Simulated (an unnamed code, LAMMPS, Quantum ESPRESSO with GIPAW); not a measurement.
# B10O15: predicting 17O and 11B parameters site by site

The model is a borate glass of 25 atoms, B10O15, relaxed by DFT.

```
B O
1.0
     5.97165   -0.10488    0.86070
    -0.10488    7.46034   -1.89827
     0.86070   -1.89827    8.23416
B O
10 15
Cartesian
  3.7900 2.6574 0.4099
  5.5587 5.5178 3.2881
  1.9407 6.5346 2.0757
  2.6033 1.5104 4.3029
  3.7677 4.8505 1.7052
  4.0277 -0.9523 6.8902
  1.7478 5.4967 5.6703
  5.8376 1.5155 1.7433
  5.1621 2.0344 4.1158
  0.8391 3.3342 4.7447
  2.0627 2.7400 4.5829
  0.8103 0.7498 0.4161
  0.9244 5.6157 2.1254
  6.0024 1.9098 3.0468
  3.1899 6.1053 1.7314
  5.5887 2.7189 5.2265
  3.9428 1.4065 4.0770
  0.7957 4.5464 5.3998
  3.8965 0.1758 7.6583
  5.1896 -1.1291 6.1783
  1.7880 0.3998 4.2527
  4.8152 4.6163 2.5500
  4.8608 1.9718 0.9068
  3.3585 3.9066 0.8026
  2.8836 5.6042 4.8855
```

Atoms are numbered through the whole cell, in this order.

| atom | surroundings | further | mean bond (Å) | bridge angle (°) |
| --- | --- | --- | --- | --- |
| B1 | B[3] | next 3 B | 1.372 | 144 |
| B2 | B[3] | next 3 B | 1.374 | 135 |
| B3 | B[3] | next 3 B | 1.372 | 134 |
| B4 | B[3] | next 3 B | 1.371 | 140 |
| B5 | B[3] | next 3 B | 1.372 | 132 |
| B6 | B[3] | next 3 B | 1.376 | 134 |
| B7 | B[3] | next 3 B | 1.374 | 133 |
| B8 | B[3] | next 3 B | 1.368 | 145 |
| B9 | B[3] | next 3 B | 1.370 | 138 |
| B10 | B[3] | next 3 B | 1.375 | 135 |
| O11 | bridging B-O-B | - | 1.371 | 140 |
| O12 | bridging B-O-B | - | 1.367 | 138 |
| O13 | bridging B-O-B | - | 1.371 | 137 |
| O14 | bridging B-O-B | - | 1.369 | 134 |
| O15 | bridging B-O-B | - | 1.373 | 132 |
| O16 | bridging B-O-B | - | 1.375 | 133 |
| O17 | bridging B-O-B | - | 1.367 | 147 |
| O18 | bridging B-O-B | - | 1.375 | 133 |
| O19 | bridging B-O-B | - | 1.371 | 134 |
| O20 | bridging B-O-B | - | 1.371 | 138 |
| O21 | bridging B-O-B | - | 1.379 | 132 |
| O22 | bridging B-O-B | - | 1.374 | 129 |
| O23 | bridging B-O-B | - | 1.365 | 162 |
| O24 | bridging B-O-B | - | 1.374 | 136 |
| O25 | bridging B-O-B | - | 1.383 | 129 |

Q: Estimate the NMR parameters of these atoms (PBE; GIPAW shieldings, PAW field gradients).

Reference lines, from the same functional and files: 17O: δ = (263.5 − σ) / 1.182, zero at liquid water, fitted to 7 measured sites in Al2O3, Li2SO4·H2O, MgO, Na2Si2O5 and SiO2, with a scatter of 5.0 ppm (standard error over the points kept); 11B: δ = (94.1 − σ) / 0.982, zero at BF3·OEt2, fitted to 4 measured sites in BN, Ca(BH4)2, CaB2Si2O8 and Na2Al2B2O7, with a scatter of 0.19 ppm (standard error over the points kept). Those crystals were relaxed in atoms and cell by the unnamed code on the PAW set used for this model (soft_1). The σ that goes into the lines is σ_iso plus the shape term of a spherical sample, 6.1 ppm here. NaBH4 (an ordered model of a disordered phase, 8 ppm off the line) was left out of the boron fit.

σ_iso holds no macroscopic shape term. C_Q is for 17O and 11B.

| atom | σ_iso (ppm) | span (ppm) | δ_iso (ppm) | C_Q (MHz) | η_Q |
| --- | --- | --- | --- | --- | --- |
| B1 | 79.2 | 12.4 | 9.0 | 2.25 | 0.27 |
| B2 | 74.1 | 4.4 | 14.2 | 2.66 | 0.09 |
| B3 | 76.6 | 7.2 | 11.6 | 2.31 | 0.02 |
| B4 | 77.5 | 8.3 | 10.8 | 2.32 | 0.05 |
| B5 | 74.9 | 9.4 | 13.4 | 2.51 | 0.08 |
| B6 | 73.6 | 5.7 | 14.7 | 2.57 | 0.03 |
| B7 | 73.7 | 4.7 | 14.6 | 2.55 | 0.07 |
| B8 | 79.2 | 12.6 | 9.0 | 2.29 | 0.23 |
| B9 | 77.2 | 4.6 | 11.1 | 2.29 | 0.08 |
| B10 | 74.9 | 5.3 | 13.4 | 2.49 | 0.11 |
| O11 | 162.5 | 184.9 | 80.4 | -6.61 | 0.69 |
| O12 | 148.0 | 89.6 | 92.7 | -6.56 | 0.28 |
| O13 | 152.2 | 164.5 | 89.1 | -6.34 | 0.69 |
| O14 | 151.6 | 118.6 | 89.6 | -6.37 | 0.23 |
| O15 | 159.2 | 140.4 | 83.2 | -6.50 | 0.64 |
| O16 | 159.6 | 140.3 | 82.8 | -6.39 | 0.41 |
| O17 | 162.7 | 113.9 | 80.2 | -7.01 | 0.42 |
| O18 | 147.5 | 148.7 | 93.0 | -6.17 | 0.49 |
| O19 | 144.4 | 122.8 | 95.6 | -6.45 | 0.43 |
| O20 | 149.1 | 209.4 | 91.7 | -6.45 | 0.70 |
| O21 | 167.0 | 202.9 | 76.5 | -6.27 | 0.63 |
| O22 | 146.1 | 161.2 | 94.2 | -6.15 | 0.72 |
| O23 | 174.5 | 171.5 | 70.2 | -7.60 | 0.74 |
| O24 | 164.6 | 204.2 | 78.6 | -6.40 | 0.73 |
| O25 | 152.7 | 214.0 | 88.6 | -6.03 | 0.70 |

Over the 10 sites of class B[3], δ_iso falls with the mean bridging angle, by 0.43 ppm for each degree (correlation -0.90). The shares of structural units belong to this one small cell, cooled at 20 K/ps, and are not those of a real glass; strain and the lack of motion tend to raise C_Q of tetrahedral and modifier sites. In tests on four oxide crystals this set-up gave field gradients 4 to 9 % above those of a second PAW code at oxygen, and 6 % below at Al in corundum. The k mesh (2×2×2, shifted) is coarse and was not converged for this cell.

Wall times in the study that this comes from, which may hold more runs than are used here (PBE, B2O3, 25 atoms, k-mesh 2×2×2), on shared hosts:

| program | run | cutoff | hardware | wall time |
| --- | --- | --- | --- | --- |
| unnamed code | SCF and fields at the nuclei | 420 eV | 4 threads of Arm Neoverse V2 | 4.8 s |

Each time is that of one step. Some steps read the files of earlier runs, which need not all be listed here.

[Logs are printed without paths, hosts, clocks, repeated set-up lines and the standing remarks that a program may print on its own settings, such as how far it seeks lower states.]

[Hosts, paths, dates, database ids (printed as entryN), source tags and the programs' standing remarks are cut or masked in the printed files.]

[Where a shifted k mesh is named, it is that of the shielding runs; field gradients and relaxations by the unnamed code can have run on the unshifted mesh.]

[This study's Quantum ESPRESSO runs used a patched development version (8.0dev).]
